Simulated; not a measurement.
# What other settings do to the phonons of (PbSe)1(SnTe)2 [001] superlattice, started as rocksalt type

Wanted: the effect of changed and faulty phonon settings on (PbSe)1(SnTe)2 [001] superlattice, started as rocksalt type.

Method: DFT PBEsol, scalar-relativistic, plane waves, PAW.

The structure was built from a prototype and need not be the compound's stable phase.

**1. The starting structure**

The structure is tetragonal, space group I4/mmm (No. 139). The conventional cell has a = 4.403 Å, b = 4.403 Å, c = 18.669 Å, α = 90.00°, β = 90.00°, γ = 90.00°. Nearest to Pb lie 4 Se at 3.11 Å and 2 Te at 3.19 Å. Nearest to Se lie 2 Sn at 2.99 Å and 4 Pb at 3.11 Å. Nearest to Sn lie 1 Se at 2.99 Å and 5 Te at 3.12 to 3.16 Å. Nearest to Te lie 5 Sn at 3.12 to 3.16 Å and 1 Pb at 3.19 Å. Farther neighbours and most contacts between anions are not listed.

Coordinates:

```cif
data_structure
_symmetry_space_group_name_H-M 'P 1'
_symmetry_Int_Tables_number 1
_cell_length_a 4.4032
_cell_length_b 4.4032
_cell_length_c 9.8399
_cell_angle_alpha 102.929
_cell_angle_beta 77.071
_cell_angle_gamma 90.000
_cell_volume 180.98
loop_
_atom_site_label
_atom_site_type_symbol
_atom_site_fract_x
_atom_site_fract_y
_atom_site_fract_z
_atom_site_occupancy
Pb1 Pb 0.00000 0.00000 0.00000 1
Se2 Se 0.50000 0.50000 0.00000 1
Sn3 Sn 0.34010 0.65990 0.31979 1
Sn4 Sn 0.65990 0.34010 0.68021 1
Te5 Te 0.82907 0.17093 0.34186 1
Te6 Te 0.17093 0.82907 0.65814 1
```

**2. Zone-centre response**

The cell comes from relaxations at this level that are not shown. The zone centre is the only wavevector solved here; it holds the modes that light can see, as far as symmetry allows. No field response is asked.

Input file input.yaml:

```yaml
crystal:
  lattice:
    - [3.1135444603, 3.1135444603, 0.0]
    - [-3.1135444603, 3.1135444603, 0.0]
    - [3.1135444603, 0.0, 9.3343376739]
  atoms:
    - { symbol: Pb, position: [0.0, 0.0, 0.0] }
    - { symbol: Se, position: [0.5, 0.5, 0.0] }
    - { symbol: Sn, position: [0.3401045489, 0.6598954511, 0.3197909022] }
    - { symbol: Sn, position: [0.6598954511, 0.3401045489, 0.6802090978] }
    - { symbol: Te, position: [0.8290708681, 0.1709291319, 0.3418582638] }
    - { symbol: Te, position: [0.1709291319, 0.8290708681, 0.6581417362] }
kpoints:
  mp_grid: { grid: [8, 8, 8] }
hamiltonian:
  xc: pbesol
scf:
  occupations: { method: gaussian, width: 0.01 }
output:
  eigenvalues: true
phonons:
  method: dfpt
```

The run is started by

```console
$ dft run input.yaml --threads 4 --pin off --max-ram 14336MiB --backend cpu --events-out ev --progress --plain --runs-dir out
```

Numbers of over 12 decimals in the logs are rounded to 6 here.

The program printed:

```text
Warning: crystal.symmetry: narrowed to the stabiliser of the run's FFT grids — unitary ops 16 → 4. A phonons.method: dfpt run fills in the rows of the dynamical matrix that it does not solve by its symmetry operations, which is exact only for operations that map its FFT grids onto themselves: filled in by any other, the frequencies could depend on the order in which like atoms are typed, or, by more than the grids' own error, on where the crystal sits among the grids' points. Excluded: 12 operations. The run can therefore solve more perturbations, solve them on more k-points, or both, and cost more. [rest of the remark cut]
Engine: dft, aarch64-unknown-linux-gnu
Pseudopotentials: kind: paw
Pseudopotential: Pb, paw, valence charge 14, recommended cutoff 420 eV (normal), Pb.paw
Pseudopotential: Se, paw, valence charge 16, recommended cutoff 420 eV (normal), Se.paw
Pseudopotential: Sn, paw, valence charge 14, recommended cutoff 420 eV (normal), Sn.paw
Pseudopotential: Te, paw, valence charge 16, recommended cutoff 420 eV (normal), Te.paw
Functional definition: PBEsol
  exchange = pbesol_x
  correlation = pbesol_c
Crystal: 6 atoms, lattice volume = 180.977 Å³
Basis set: ecut = 420 eV, 3591 PW (Γ), exchange–correlation on 60×60×144 points (8 copies of the dense FFT grid, shifted against one another)
Bands: 54, of which v1, the nominal top of the filled ones, is band 45 counted from 1 (44 counted from 0)
Symmetry: 16 space group operations
k-points: 150 of 512 (irreducible under 2 space group operations, time reversal used)
Non-local potential: Pb, projectors of the file, l = 0: 2, l = 1: 2, l = 2: 2, l = 3: 2
Non-local potential: Se, projectors of the file, l = 0: 2, l = 1: 2, l = 2: 3, l = 3: 1
Non-local potential: Sn, projectors of the file, l = 0: 2, l = 1: 2, l = 2: 2, l = 3: 2
Non-local potential: Te, projectors of the file, l = 0: 2, l = 1: 2, l = 2: 2, l = 3: 2
PAW form: soft (Blöchl's): semilocal exchange-correlation on the pseudo side does not see the compensation charge
PAW frozen core: Pb, regenerated for the run's functional, and the local potential with it (the file was generated under x = pbe(κ = 0.804, μ = 0.219515), c = pbe(β = 0.066725))
PAW frozen core: Se, regenerated for the run's functional, and the local potential with it (the file was generated under x = pbe(κ = 0.804, μ = 0.219515), c = pbe(β = 0.066725))
PAW frozen core: Sn, regenerated for the run's functional, and the local potential with it (the file was generated under x = pbe(κ = 0.804, μ = 0.219515), c = pbe(β = 0.066725))
PAW frozen core: Te, regenerated for the run's functional, and the local potential with it (the file was generated under x = pbe(κ = 0.804, μ = 0.219515), c = pbe(β = 0.066725))
PAW one-centre angular grid: Pb, 590 points (default); XC on 64 Gauss nodes
PAW one-centre angular grid: Se, 590 points (default); XC on 64 Gauss nodes
PAW one-centre angular grid: Sn, 590 points (default); XC on 64 Gauss nodes
PAW one-centre angular grid: Te, 590 points (default); XC on 64 Gauss nodes
Initial density: superposition of atomic densities (neutral atoms: chi_scale 0, normalization atom), corrected by the library's trained network
Initial wavefunctions: pseudopotential atomic-orbital guess
Functional: x = pbesol(κ = 0.804, μ = 0.123457), c = pbesol(β = 0.046)
SCF iter   1: F=—  HF=-42883.847553 eV  |F-HF|=—  |Δ(HF+E_count)|=         —  Δρ=2.68e-3  dr2=2.76e-2  ethr=1.77e-3  ⟨swp⟩=7.3  Hψ=33046  notcnv=0
preconditioner: auto → Resta (q_TF=auto, 2.428 Å⁻¹)  ε∞=3.4  [insulator: Δε(μ)=0.147 eV  Ē_g=11.169 eV  σ=0.010 eV  W_gap=1.00  n_scr=50 (ndim 8)  ℏωp=17.5 eV  f_vac=0.011  D(μ)=0.00/eV (n_scr^D=0)  ε∞_Penn≈3.4]
SCF iter   2: F=—  HF=-42883.835766 eV  |F-HF|=—  |Δ(HF+E_count)|=   1.18e-2  Δρ=1.20e-3  dr2=2.57e-3  ethr=3.07e-5  ⟨swp⟩=3.0  Hψ=13653  notcnv=0  defer=442
SCF iter   3: F=—  HF=-42883.834955 eV  |F-HF|=—  |Δ(HF+E_count)|=   8.12e-4  Δρ=3.81e-4  dr2=4.27e-4  ethr=2.85e-6  ⟨swp⟩=2.1  Hψ=15258  notcnv=0  defer=442
SCF iter   4: F=—  HF=-42883.834925 eV  |F-HF|=—  |Δ(HF+E_count)|=   2.96e-5  Δρ=1.71e-4  dr2=5.79e-5  ethr=4.75e-7  ⟨swp⟩=2.0  Hψ=9153  notcnv=0  defer=442
SCF iter   5: F=—  HF=-42883.834940 eV  |F-HF|=—  |Δ(HF+E_count)|=   1.52e-5  Δρ=3.24e-5  dr2=5.17e-6  ethr=6.43e-8  ⟨swp⟩=2.0  Hψ=9572  notcnv=0  defer=442
SCF iter   6: F=—  HF=-42883.834939 eV  |F-HF|=—  |Δ(HF+E_count)|=   1.15e-6  Δρ=1.31e-5  dr2=4.26e-7  ethr=5.74e-9  ⟨swp⟩=2.0  Hψ=12157  notcnv=0  defer=442
SCF iter   7: F=—  HF=-42883.834940 eV  |F-HF|=—  |Δ(HF+E_count)|=   1.85e-7  Δρ=3.39e-6  dr2=2.26e-8  ethr=4.73e-10  ⟨swp⟩=2.0  Hψ=14408  notcnv=0  defer=442
SCF iter   8: F=—  HF=-42883.834940 eV  |F-HF|=—  |Δ(HF+E_count)|=   5.94e-9  Δρ=1.14e-6  dr2=2.68e-9  ethr=2.52e-11  ⟨swp⟩=2.0  Hψ=14408  notcnv=0  defer=442
SCF iter   9: F=—  HF=-42883.834940 eV  |F-HF|=—  |Δ(HF+E_count)|=   1.94e-9  Δρ=3.16e-7  dr2=1.80e-10  ethr=2.98e-12  ⟨swp⟩=2.0  Hψ=14408  notcnv=0  defer=442
SCF iter  10: F=—  HF=-42883.834940 eV  |F-HF|=—  |Δ(HF+E_count)|=  2.55e-10  Δρ=8.48e-8  dr2=1.43e-11  ethr=1.00e-12  ⟨swp⟩=2.0  Hψ=8579  notcnv=0  defer=442
SCF iter  11: F=-42883.834940 eV  HF=-42883.834940 eV  |F-HF|=1.46e-11  |Δ(HF+E_count)|=  7.28e-12  Δρ=2.04e-8  dr2=1.70e-12  ethr=1.00e-12  ⟨swp⟩=11.9  Hψ=46078  notcnv=0
SCF 1 converged in 11 iterations: F = -42883.834940 eV  dr2 = 1.70e-12
  greatest PAW one-centre occupation: 1.000 electrons in one spin orbital (limit 2), on the Se atom at site 1 (counted from 0), in its partial waves of l = 2
DFPT response loops at Γ: preconditioner auto → Resta (q_TF=auto, 2.428 Å⁻¹)  ε∞=21.3 (no band partly filled); β = 1.00, the filter's whole step (`scf.mixing.beta` (0.50) is not read by the response loops at its default; to damp them type it under 1.00, their step now; it binds the ground state too); Broyden in place of MSR1
SCF converged after 11 iterations
Free energy (F): -42883.834940 eV
Harris-Foulkes:  -42883.834940 eV  (|F-HF|=1.46e-11)
Internal energy: -42883.834940 eV  (E = F + TS)
E sigma→0 (E₀):  -42883.834940 eV
Fermi energy:    9.444979 eV
--- Per-component energies (eV) ---
  E_band       = -1133.834189
  E_kinetic    = 1139.926540
  E_local      = -7815.948841  (includes V_loc(G=0)·N_el)
  E_nonlocal   = -918.083591
  E_hartree    = 4335.079966
  E_xc         = -1330.112851
  E_vxc        = -635.441234  (∫ρ·V_xc dr)
  E_paw        = -29415.211182  (= ΣΔE_a)
  E_vpaw       = -1574.446075  (= ΣTr[D̂ρ^β])
  E_aug_tail   = -0.000922  (compensation charges beyond the density's cutoff)
  E_ewald      = -8881.873935
  E_core_change = 2.389877  (= ΣΔE_core)
  E_smearing   = -0.000000  (= −TS)
  E_closure    = -0.000000  (closes the sum)
  Σ components = -42883.834940   (vs F -42883.834940, Δ=0.00e0)
--- Band table (eV; the first three rows and the last of 150) ---
  k-point 0: bands = [... 41 lower, 6.1971, 7.4090, 7.4090, 7.4284, 12.1140, 12.5384, 12.8066, 13.2088, ... 5 higher]
  k-point 1: bands = [... 41 lower, 6.6557, 7.3751, 7.3751, 7.6066, 12.0667, 12.2004, 12.6282, 13.0580, ... 5 higher]
  k-point 2: bands = [... 41 lower, 7.2789, 7.2789, 7.3925, 8.0749, 11.3710, 11.9882, 12.2704, 12.8308, ... 5 higher]
  k-point 149: bands = [... 41 lower, 5.7919, 5.8511, 7.6006, 7.6660, 11.7794, 11.8269, 11.8783, 12.8049, ... 5 higher]
--- Phonons (Γ-DFPT): 12 representative perturbations + reference, on 150 of 512 k-points (Σ response iterations 37) ---
  ASR residual: 1.481e-4 → 0.000e0 eV/Å²; symmetrization residual: 4.671e-5 eV/Å²
  The last average, over the group as it would stand without the narrowing to the FFT grids, took up to 4.986e-5 eV/Å² of the zone centre's force constants
  ASR residual per site (eV/Å²): 1.48e-4 8.78e-5 6.89e-5 6.89e-5 7.41e-5 7.41e-5
  Γ frequencies (cm⁻¹): 0.00 0.00 0.00 14.20 14.20 33.33 33.33 37.53 47.21 47.21 67.39 67.39 76.25 81.10 84.76 84.76 96.48 100.36
  non-analytic LO–TO correction: not included (Born effective charges unavailable; polar crystals: no LO–TO splitting at Γ)
```

Elapsed: 8.4 min, on 4 threads of Arm Neoverse V1, shared host; peak memory 4.7 GiB; 33 min of CPU time.

In the SCF lines HF is the Harris–Foulkes energy and dr2 the Hartree energy of the density residual, in eV; the loop may stop once dr2 is under the threshold and the program's other checks hold. Hψ counts applications of the Hamiltonian.

Numbers from this step:

```
gap on the k-mesh                                       : 0.1322 eV
volume per atom                                         : 30.16 Å³
sum-rule residual before enforcement                    : 1.48e-4 eV/Å²
point group                                             : 4/mmm
highest optical mode at the zone centre (no LO-TO term) : 100.4 cm⁻¹
lowest optical zone-centre mode                         : 14.2 cm⁻¹
```

Without the LO-TO term. Patterns of degenerate modes are one choice out of their space. The modes at Γ (shares of kinetic energy by element, %):

| mode | frequency (cm⁻¹) | symmetry | Pb % | Se % | Sn % | Te % |
| --- | --- | --- | --- | --- | --- | --- |
| 1 | 0.0 | acoustic | 27 | 10 | 30 | 33 |
| 2 | 0.0 | acoustic | 27 | 10 | 30 | 33 |
| 3 | 0.0 | acoustic | 27 | 10 | 30 | 33 |
| 4 | 14.2 | Eu | 64 | 3 | 0 | 32 |
| 5 | 14.2 | Eu | 64 | 3 | 0 | 32 |
| 6 | 33.3 | Eg | 0 | 0 | 65 | 35 |
| 7 | 33.3 | Eg | 0 | 0 | 65 | 35 |
| 8 | 37.5 | A2u | 9 | 17 | 36 | 39 |
| 9 | 47.2 | Eu | 4 | 36 | 56 | 4 |
| 10 | 47.2 | Eu | 4 | 36 | 56 | 4 |
| 11 | 67.4 | Eu | 4 | 51 | 13 | 31 |
| 12 | 67.4 | Eu | 4 | 51 | 13 | 31 |
| 13 | 76.2 | A2u | 62 | 4 | 33 | 0 |
| 14 | 81.1 | A1g | 0 | 0 | 90 | 10 |
| 15 | 84.8 | Eg | 0 | 0 | 35 | 65 |
| 16 | 84.8 | Eg | 0 | 0 | 35 | 65 |
| 17 | 96.5 | A2u | 2 | 69 | 0 | 29 |
| 18 | 100.4 | A1g | 0 | 0 | 10 | 90 |

Displacements in mode 5 (14.2 cm⁻¹), the largest set to 1:
```
Pb1  1.00 -0.06  0.00
Se2 -0.35  0.02  0.00
Sn3 -0.07  0.00  0.00
Sn4 -0.07  0.00  0.00
Te5 -0.64  0.04  0.00
Te6 -0.64  0.04  0.00
```

Displacements in mode 6 (33.3 cm⁻¹), the largest set to 1:
```
Pb1  0.00  0.00  0.00
Se2  0.00  0.00  0.00
Sn3  1.00  0.00  0.00
Sn4 -1.00  0.00  0.00
Te5  0.70  0.00  0.00
Te6 -0.70  0.00  0.00
```

Before it was imposed, the acoustic sum rule was missed by 1.5e-4 eV/Å². Small misses are needed for a sound result but don't prove that mesh and cutoff are converged. The lowest optical mode is real, 14.2 cm⁻¹.

**3. Test: finite displacements in the unit cell alone**

The change under test: finite displacements in the unit cell alone. Against the base run the input also has a cap on SCF iterations.

input.yaml: that of step 2 with these lines changed.

```diff
@@ -18,2 +18,3 @@
   occupations: { method: gaussian, width: 0.01 }
+  max_iter: 60
 output:
@@ -21,2 +22,2 @@
 phonons:
-  method: dfpt
+  method: fd
```

The program printed:

```text
Error: invalid value for `phonons.supercell`: required by the finite-displacement method on a deck with neither qmesh nor qpoints — the diagonal repeat sets the real-space truncation of the force constants; set supercell: [n1, n2, n3], or qmesh: [n1, n2, n3] to solve the wavevectors of that mesh each in its own smallest supercell, or method: dfpt for the supercell-free response
```

Elapsed: 0.03 s, on 4 threads; peak memory 0.031 GiB.

The input was rejected at the start.

The program's message: “Error: invalid value for `phonons.supercell`: required by the finite-displacement method on a deck with neither qmesh nor qpoints — the diagonal repeat sets the real-space truncation of the force cons …”

The fault put into the input: finite displacements without a supercell.

[end of part 1 of 2]

[Logs are printed without paths, hosts, clocks, repeated set-up lines and the standing remarks that a program may print on its own settings, such as how far it seeks lower states.]

[Hosts, paths, dates, database ids (printed as entryN), source tags and the programs' standing remarks are cut or masked in the printed files.]
